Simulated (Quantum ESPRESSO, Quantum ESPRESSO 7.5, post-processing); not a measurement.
**1T-TiSe2, 1 layer: cutoff convergence**

Wanted: the cheapest sound input for 1T-TiSe2, 1 layer, from a series that sets result against time.

Method: plane-wave DFT, PBE, GBRV ultrasoft pseudopotentials, in Quantum ESPRESSO 7.5.

This is a report of a sequence of runs, with most program output left out.

## (1) Set-up

The cell holds 3 atoms: 2 Se and 1 Ti. Its edges and angles: a = 3.540 Å, b = 3.540 Å, c = 20.405 Å, α = 90.0°, β = 90.0°, γ = 120.0°. It derives from TiSe2. Vacuum lies along c.

## (2) Self-consistent run: ecutwfc 60 Ry, ecutrho 300 Ry

The first run is the reference of the series.

Contents of c0.in:

```
&control
  prefix = 'c0'
  outdir = './out'
  pseudo_dir = './pseudo'
  calculation = 'scf'
  tprnfor = .true.
/
&system
  ibrav = 0
  nat = 3
  ntyp = 2
  ecutwfc = 60
  ecutrho = 300
  occupations = 'smearing'
  smearing = 'fd'
  degauss = 0.004
  assume_isolated = 'esm'
  esm_bc = 'bc1'
/
&electrons
  conv_thr = 1e-07
  mixing_beta = 0.4
  electron_maxstep = 120
  mixing_mode = 'local-TF'
/
ATOMIC_SPECIES
  Se  78.9710  se_pbe_v1.uspp.F.UPF
  Ti  47.8670  ti_pbe_v1.4.uspp.F.UPF
CELL_PARAMETERS angstrom
  3.54000000000000 0.00000000000000 0.00000000000000
  -1.77000000000000 3.06572992939691 0.00000000000000
  0.00000000000000 0.00000000000000 20.40493759120487
ATOMIC_POSITIONS crystal
  Se  0.666666666667 0.333333333333 -0.083434158423
  Ti  0.000000000000 0.000000000000 0.000000000000
  Se  0.333333333333 0.666666666667 0.083434158423
K_POINTS automatic
  12 12 1 0 0 0
```

Launch:

```sh
> OMP_NUM_THREADS=1 mpirun -n 4 pw.x -nk 4 -in c0.in > c0.out
```

Wall time 94 s (4 MPI ranks of Arm Neoverse V1, shared host); peak memory 0.89 GiB.

Numbers from this step:

```
free energy                                                    : -2812.1159 eV
energy at zero smearing                                        : -2812.1116 eV
Fermi energy                                                   : -5.356 eV
valence top, on the run's zero                                 : -4.758 eV
conduction bottom, on the run's zero                           : -5.450 eV
vacuum line at the lower end of the cell, over the Fermi level : 5.356 eV
vacuum line at the upper end of the cell, over the Fermi level : 5.356 eV
```

Electrostatic potential energy of an electron; zero at the Fermi level. The potential energy, planar mean by z:

```tsv
z (Å)	potential energy, planar mean (eV)
-10.0	5.36
-9.5	5.36
-9.0	5.36
-8.5	5.36
-8.0	5.36
-7.5	5.36
-7.0	5.36
-6.5	5.36
-6.0	5.36
-5.5	5.36
-5.0	5.35
-4.5	5.35
-4.0	5.31
-3.5	5.15
-3.0	4.42
-2.5	1.08
-2.0	-9.41
-1.5	-11.8
-1.0	-3.42
-0.5	-6.62
0.0	-13.2
0.5	-6.62
1.0	-3.42
1.5	-11.8
2.0	-9.41
2.5	1.08
3.0	4.42
3.5	5.15
4.0	5.31
4.5	5.35
5.0	5.35
5.5	5.36
6.0	5.36
6.5	5.36
7.0	5.36
7.5	5.36
8.0	5.36
8.5	5.36
9.0	5.36
9.5	5.36
10.0	5.36
```

The program's own clock; routines nest. Time by routine:

```tsv
routine	wall time (s)	calls
PWSCF	93.81	1
electrons	91.47	1
c_bands	50.28	27
cegterg	43.3	135
h_psi	35.54	761
fftw	32.73	15670
vloc_psi	31.02	761
mix_rho	17.36	27
sum_band	13.3	27
ffts	10.56	3049
newd	6.55	27
v_of_rho	3.99	27
calbec	2.85	916
add_vuspsi	2.27	761
```

By band count these two levels touch or overlap: there is no gap, and they are no band edges.

The vacuum levels are read from the outermost 0.7 Å of the cell on either side.

The run needed 26 iterations to bring the estimated error under 1e-07 Ry; the largest force on any atom, held or free, is 1.38 eV/Å.

Inside the slab this potential holds the local part of the pseudopotentials, which can be repulsive at the nuclei; only its value in the vacuum has a meaning of its own.

## (3) SCF with pw.x: ecutwfc 50 Ry, ecutrho 250 Ry

c1.in, as its differences from the input of step 2:

```diff
@@ -1,3 +1,3 @@
 &control
-  prefix = 'c0'
+  prefix = 'c1'
   outdir = './out'
@@ -11,4 +11,4 @@
   ntyp = 2
-  ecutwfc = 60
-  ecutrho = 300
+  ecutwfc = 50
+  ecutrho = 250
   occupations = 'smearing'
```

Launch:

```sh
> OMP_NUM_THREADS=1 mpirun -n 4 pw.x -nk 4 -in c1.in > c1.out
```

It took 75 s on 4 MPI ranks; peak memory 0.72 GiB.

This step gave:

```
free energy                                                    : -2812.1145 eV
energy at zero smearing                                        : -2812.1102 eV
Fermi energy                                                   : -5.352 eV
valence top, on the run's zero                                 : -4.753 eV
conduction bottom, on the run's zero                           : -5.446 eV
vacuum line at the lower end of the cell, over the Fermi level : 5.352 eV
vacuum line at the upper end of the cell, over the Fermi level : 5.352 eV
```

The program's own clock; routines nest. Time by routine:

```tsv
routine	wall time (s)	calls
PWSCF	74.92	1
electrons	73.11	1
c_bands	38.55	31
cegterg	32.47	155
h_psi	25.5	815
fftw	22.35	18068
vloc_psi	21.55	815
mix_rho	14.21	31
sum_band	11.05	31
ffts	8.08	3629
newd	5.97	31
v_of_rho	3.34	31
calbec	2.48	990
add_vuspsi	1.97	815
```

By band count these two levels touch or overlap: there is no gap, and they are no band edges.

Counted from each run's own zero (the Fermi level), the vacuum level differs from the first run's by -4 meV.

## (4) Self-consistent run: ecutwfc 40 Ry, ecutrho 200 Ry

c2.in, as its differences from the input of step 3:

```diff
@@ -1,3 +1,3 @@
 &control
-  prefix = 'c1'
+  prefix = 'c2'
   outdir = './out'
@@ -11,4 +11,4 @@
   ntyp = 2
-  ecutwfc = 50
-  ecutrho = 250
+  ecutwfc = 40
+  ecutrho = 200
   occupations = 'smearing'
```

Launch:

```sh
> OMP_NUM_THREADS=1 mpirun -n 4 pw.x -nk 4 -in c2.in > c2.out
```

Wall time 59 s (4 MPI ranks); peak memory 0.5 GiB.

Numbers from this step:

| Item | Value |
| --- | --- |
| free energy | -2812.1142 eV |
| energy at zero smearing | -2812.1099 eV |
| Fermi energy | -5.351 eV |
| valence top, on the run's zero | -4.752 eV |
| conduction bottom, on the run's zero | -5.444 eV |
| vacuum line at the lower end of the cell, over the Fermi level | 5.351 eV |
| vacuum line at the upper end of the cell, over the Fermi level | 5.351 eV |

The program's own clock; routines nest. Time by routine:

```tsv
routine	wall time (s)	calls
PWSCF	58.72	1
electrons	57.26	1
c_bands	31.46	31
cegterg	28.07	155
h_psi	22.93	864
fftw	21.39	18368
vloc_psi	20.03	864
mix_rho	10.97	31
sum_band	8.38	31
ffts	6.69	3629
newd	4.18	31
v_of_rho	2.27	31
calbec	1.81	1039
add_vuspsi	1.45	864
```

By band count these two levels touch or overlap: there is no gap, and they are no band edges.

Counted from each run's own zero (the Fermi level), the vacuum level differs from the first run's by -5 meV.

## (5) SCF with pw.x: ecutwfc 34 Ry, ecutrho 170 Ry

c3.in, as its differences from the input of step 4:

```diff
@@ -1,3 +1,3 @@
 &control
-  prefix = 'c2'
+  prefix = 'c3'
   outdir = './out'
@@ -11,4 +11,4 @@
   ntyp = 2
-  ecutwfc = 40
-  ecutrho = 200
+  ecutwfc = 34
+  ecutrho = 170
   occupations = 'smearing'
```

Launch:

```sh
> OMP_NUM_THREADS=1 mpirun -n 4 pw.x -nk 4 -in c3.in > c3.out
```

It took 29 s on 4 MPI ranks; peak memory 0.43 GiB.

This step gave:

- free energy: -2812.1073 eV
- energy at zero smearing: -2812.1030 eV
- Fermi energy: -5.353 eV
- valence top, on the run's zero: -4.755 eV
- conduction bottom, on the run's zero: -5.447 eV
- vacuum line at the lower end of the cell, over the Fermi level: 5.353 eV
- vacuum line at the upper end of the cell, over the Fermi level: 5.353 eV

The program's own clock; routines nest. Time by routine:

```tsv
routine	wall time (s)	calls
PWSCF	28.19	1
electrons	27.08	1
c_bands	14.79	22
cegterg	13.05	110
h_psi	9.79	621
fftw	8.12	14256
vloc_psi	8.01	621
mix_rho	4.85	22
sum_band	4.01	22
ffts	2.56	2500
newd	2.31	22
v_of_rho	1.16	22
calbec	1.1	751
add_vuspsi	0.88	621
```

By band count these two levels touch or overlap: there is no gap, and they are no band edges.

Counted from each run's own zero (the Fermi level), the vacuum level differs from the first run's by -3 meV.

## (6) SCF with pw.x: ecutwfc 28 Ry, ecutrho 140 Ry

c4.in, as its differences from the input of step 5:

```diff
@@ -1,3 +1,3 @@
 &control
-  prefix = 'c3'
+  prefix = 'c4'
   outdir = './out'
@@ -11,4 +11,4 @@
   ntyp = 2
-  ecutwfc = 34
-  ecutrho = 170
+  ecutwfc = 28
+  ecutrho = 140
   occupations = 'smearing'
```

Launch:

```sh
> OMP_NUM_THREADS=1 mpirun -n 4 pw.x -nk 4 -in c4.in > c4.out
```

It took 26 s on 4 MPI ranks; peak memory 0.39 GiB.

Read from the output:

| Quantity | Value |
| --- | --- |
| free energy | -2812.0966 eV |
| energy at zero smearing | -2812.0923 eV |
| Fermi energy | -5.372 eV |
| valence top, on the run's zero | -4.776 eV |
| conduction bottom, on the run's zero | -5.466 eV |
| vacuum line at the lower end of the cell, over the Fermi level | 5.372 eV |
| vacuum line at the upper end of the cell, over the Fermi level | 5.373 eV |

The program's own clock; routines nest. Time by routine:

```tsv
routine	wall time (s)	calls
PWSCF	25.24	1
electrons	24.33	1
c_bands	14.43	24
cegterg	12.79	120
h_psi	10.35	675
fftw	9.49	14700
vloc_psi	9	675
mix_rho	5.01	24
ffts	3.28	2720
sum_band	3.01	24
newd	1.05	24
v_of_rho	0.86	24
calbec	0.85	815
add_vuspsi	0.66	675
```

By band count these two levels touch or overlap: there is no gap, and they are no band edges.

Counted from each run's own zero (the Fermi level), the vacuum level differs from the first run's by +16 meV.

## (7) Ground state: ecutwfc 22 Ry, ecutrho 110 Ry

c5.in, as its differences from the input of step 6:

```diff
@@ -1,3 +1,3 @@
 &control
-  prefix = 'c4'
+  prefix = 'c5'
   outdir = './out'
@@ -11,4 +11,4 @@
   ntyp = 2
-  ecutwfc = 28
-  ecutrho = 140
+  ecutwfc = 22
+  ecutrho = 110
   occupations = 'smearing'
```

Launch:

```sh
> OMP_NUM_THREADS=1 mpirun -n 4 pw.x -nk 4 -in c5.in > c5.out
```

It took 11 s on 4 MPI ranks; peak memory 0.32 GiB.

This step gave:

| Item | Value |
| --- | --- |
| free energy | -2811.7854 eV |
| energy at zero smearing | -2811.7811 eV |
| Fermi energy | -5.418 eV |
| valence top, on the run's zero | -4.821 eV |
| conduction bottom, on the run's zero | -5.505 eV |
| vacuum line at the lower end of the cell, over the Fermi level | 5.418 eV |
| vacuum line at the upper end of the cell, over the Fermi level | 5.418 eV |

The program's own clock; routines nest. Time by routine:

```tsv
routine	wall time (s)	calls
PWSCF	10.73	1
electrons	10.03	1
c_bands	5.23	22
cegterg	4.6	110
h_psi	3.19	564
vloc_psi	2.42	564
fftw	2.38	12386
mix_rho	2.01	22
sum_band	1.45	22
ffts	0.98	2406
v_of_rho	0.69	22
newd	0.67	22
calbec	0.5	694
init_run	0.43	1
```

By band count these two levels touch or overlap: there is no gap, and they are no band edges.

Counted from each run's own zero (the Fermi level), the vacuum level differs from the first run's by +62 meV.

## (8) Ground state: ecutwfc 18 Ry, ecutrho 90 Ry

c6.in, as its differences from the input of step 7:

```diff
@@ -1,3 +1,3 @@
 &control
-  prefix = 'c5'
+  prefix = 'c6'
   outdir = './out'
@@ -11,4 +11,4 @@
   ntyp = 2
-  ecutwfc = 22
-  ecutrho = 110
+  ecutwfc = 18
+  ecutrho = 90
   occupations = 'smearing'
```

Launch:

```sh
> OMP_NUM_THREADS=1 mpirun -n 4 pw.x -nk 4 -in c6.in > c6.out
```

The job ended after 7.8 s (4 MPI ranks; peak memory 0.28 GiB).

This step gave:

| Property | Result |
| --- | --- |
| free energy | -2809.6961 eV |
| energy at zero smearing | -2809.6916 eV |
| Fermi energy | -5.533 eV |
| valence top, on the run's zero | -4.963 eV |
| conduction bottom, on the run's zero | -5.630 eV |
| vacuum line at the lower end of the cell, over the Fermi level | 5.533 eV |
| vacuum line at the upper end of the cell, over the Fermi level | 5.533 eV |

The program's own clock; routines nest. Time by routine:

```tsv
routine	wall time (s)	calls
PWSCF	7.26	1
electrons	6.64	1
c_bands	3.6	19
cegterg	3.24	95
h_psi	2.36	518
vloc_psi	1.87	518
fftw	1.87	10378
mix_rho	1.15	19
sum_band	0.99	19
ffts	0.66	1511
v_of_rho	0.49	19
newd	0.43	19
init_run	0.37	1
calbec	0.32	633
```

By band count these two levels touch or overlap: there is no gap, and they are no band edges.

Counted from each run's own zero (the Fermi level), the vacuum level differs from the first run's by +176 meV.

## (9) SCF with pw.x: ecutwfc 40 Ry, ecutrho 160 Ry

c7.in, as its differences from the input of step 8:

```diff
@@ -1,3 +1,3 @@
 &control
-  prefix = 'c6'
+  prefix = 'c7'
   outdir = './out'
@@ -11,4 +11,4 @@
   ntyp = 2
-  ecutwfc = 18
-  ecutrho = 90
+  ecutwfc = 40
+  ecutrho = 160
   occupations = 'smearing'
```

Launch:

```sh
> OMP_NUM_THREADS=1 mpirun -n 4 pw.x -nk 4 -in c7.in > c7.out
```

Elapsed: 44 s, on 4 MPI ranks; peak memory 0.47 GiB.

This step gave:

- free energy: -2812.1136 eV
- energy at zero smearing: -2812.1093 eV
- Fermi energy: -5.353 eV
- valence top, on the run's zero: -4.754 eV
- conduction bottom, on the run's zero: -5.446 eV
- vacuum line at the lower end of the cell, over the Fermi level: 5.353 eV
- vacuum line at the upper end of the cell, over the Fermi level: 5.353 eV

The program's own clock; routines nest. Time by routine:

```tsv
routine	wall time (s)	calls
PWSCF	43.64	1
electrons	42.43	1
c_bands	26.22	24
cegterg	23.11	120
h_psi	18.86	735
fftw	17.49	15576
vloc_psi	16.5	735
mix_rho	7.69	24
sum_band	5.3	24
ffts	4.71	2730
newd	2.21	24
calbec	1.46	875
add_vuspsi	1.17	735
s_psi	1.14	735
```

By band count these two levels touch or overlap: there is no gap, and they are no band edges.

Counted from each run's own zero (the Fermi level), the vacuum level differs from the first run's by -4 meV.

## (10) Ground state: ecutwfc 40 Ry, ecutrho 320 Ry

c8.in, as its differences from the input of step 9:

```diff
@@ -1,3 +1,3 @@
 &control
-  prefix = 'c7'
+  prefix = 'c8'
   outdir = './out'
@@ -12,3 +12,3 @@
   ecutwfc = 40
-  ecutrho = 160
+  ecutrho = 320
   occupations = 'smearing'
```

Launch:

```sh
> OMP_NUM_THREADS=1 mpirun -n 4 pw.x -nk 4 -in c8.in > c8.out
```

Wall time 69 s (4 MPI ranks); peak memory 0.85 GiB; 4.6 min of CPU time.

This step gave:

| Property | Result |
| --- | --- |
| free energy | -2812.1127 eV |
| energy at zero smearing | -2812.1084 eV |
| Fermi energy | -5.351 eV |
| valence top, on the run's zero | -4.753 eV |
| conduction bottom, on the run's zero | -5.445 eV |
| vacuum line at the lower end of the cell, over the Fermi level | 5.351 eV |
| vacuum line at the upper end of the cell, over the Fermi level | 5.351 eV |

The program's own clock; routines nest. Time by routine:

```tsv
routine	wall time (s)	calls
PWSCF	68.45	1
electrons	66.45	1
c_bands	30.07	32
cegterg	26.82	160
h_psi	22.1	797
fftw	20.89	18650
vloc_psi	19.38	797
sum_band	12.57	32
mix_rho	10.82	32
newd	7.98	32
ffts	6.52	3754
v_of_rho	5.07	32
fft	2.32	426
calbec	1.74	977
```

By band count these two levels touch or overlap: there is no gap, and they are no band edges.

Counted from each run's own zero (the Fermi level), the vacuum level differs from the first run's by -5 meV.

## (11) The series side by side

All levels:

```tsv
level	vacuum level over the Fermi level (eV)	its change from the first (meV)	energy from the first (meV an atom)	SCF iterations	wall time (s)	peak memory (GiB)	CPU time (s)
ecutwfc 60 Ry, ecutrho 300 Ry	5.356	0	0	26	94.36	0.89	377.1
ecutwfc 50 Ry, ecutrho 250 Ry	5.352	-4.3	0.4653	30	75.47	0.72	301.5
ecutwfc 40 Ry, ecutrho 200 Ry	5.351	-5.497	0.5429	30	59.26	0.5	236.7
ecutwfc 34 Ry, ecutrho 170 Ry	5.353	-2.779	2.844	21	28.73	0.43	114.6
ecutwfc 28 Ry, ecutrho 140 Ry	5.373	16.45	6.44	23	25.79	0.39	102.9
ecutwfc 22 Ry, ecutrho 110 Ry	5.418	62.38	110.2	21	11.27	0.32	44.81
ecutwfc 18 Ry, ecutrho 90 Ry	5.533	176.4	806.7	18	7.79	0.28	30.9
ecutwfc 40 Ry, ecutrho 160 Ry	5.353	-3.505	0.756	23	44.17	0.47	176.4
ecutwfc 40 Ry, ecutrho 320 Ry	5.351	-4.799	1.057	31	68.98	0.85	275.6
```

## (12) Summary of results

| Item | Value |
| --- | --- |
| vacuum level over the Fermi level, ecutwfc 60 Ry, ecutrho 300 Ry | 5.356 eV |
| cheapest step of the main series that, with all steps before it, keeps the vacuum level within 20 meV of the first | ecutwfc 28 Ry, ecutrho 140 Ry: +16 meV, 1.7 min of CPU time against 6.3 min |
| setting with the largest shift of the level | ecutwfc 18 Ry, ecutrho 90 Ry: +176 meV |

The cheapest step of the main series that, with all steps before it, keeps the vacuum level within 20 meV of the first is ecutwfc 28 Ry, ecutrho 140 Ry: +16 meV, 1.7 min of CPU time against 6.3 min. Over the series the energy moves by up to 807 meV an atom and the vacuum level by up to 176 meV. The times come from a shared host and are rough. Peak memory is sampled during the run and can miss the peak. The geometry is as built, not relaxed.

[Logs are printed without paths, hosts, clocks, repeated set-up lines and the standing remarks that a program may print on its own settings, such as how far it seeks lower states.]

[Hosts, paths, dates, database ids (printed as entryN), source tags and the programs' standing remarks are cut or masked in the printed files.]

[Maps of the electrostatic potential energy from the unnamed code leave out the sawtooth potential of an applied field or a dipole correction, so their vacuum need not be flat; planar profiles and work functions include it.]
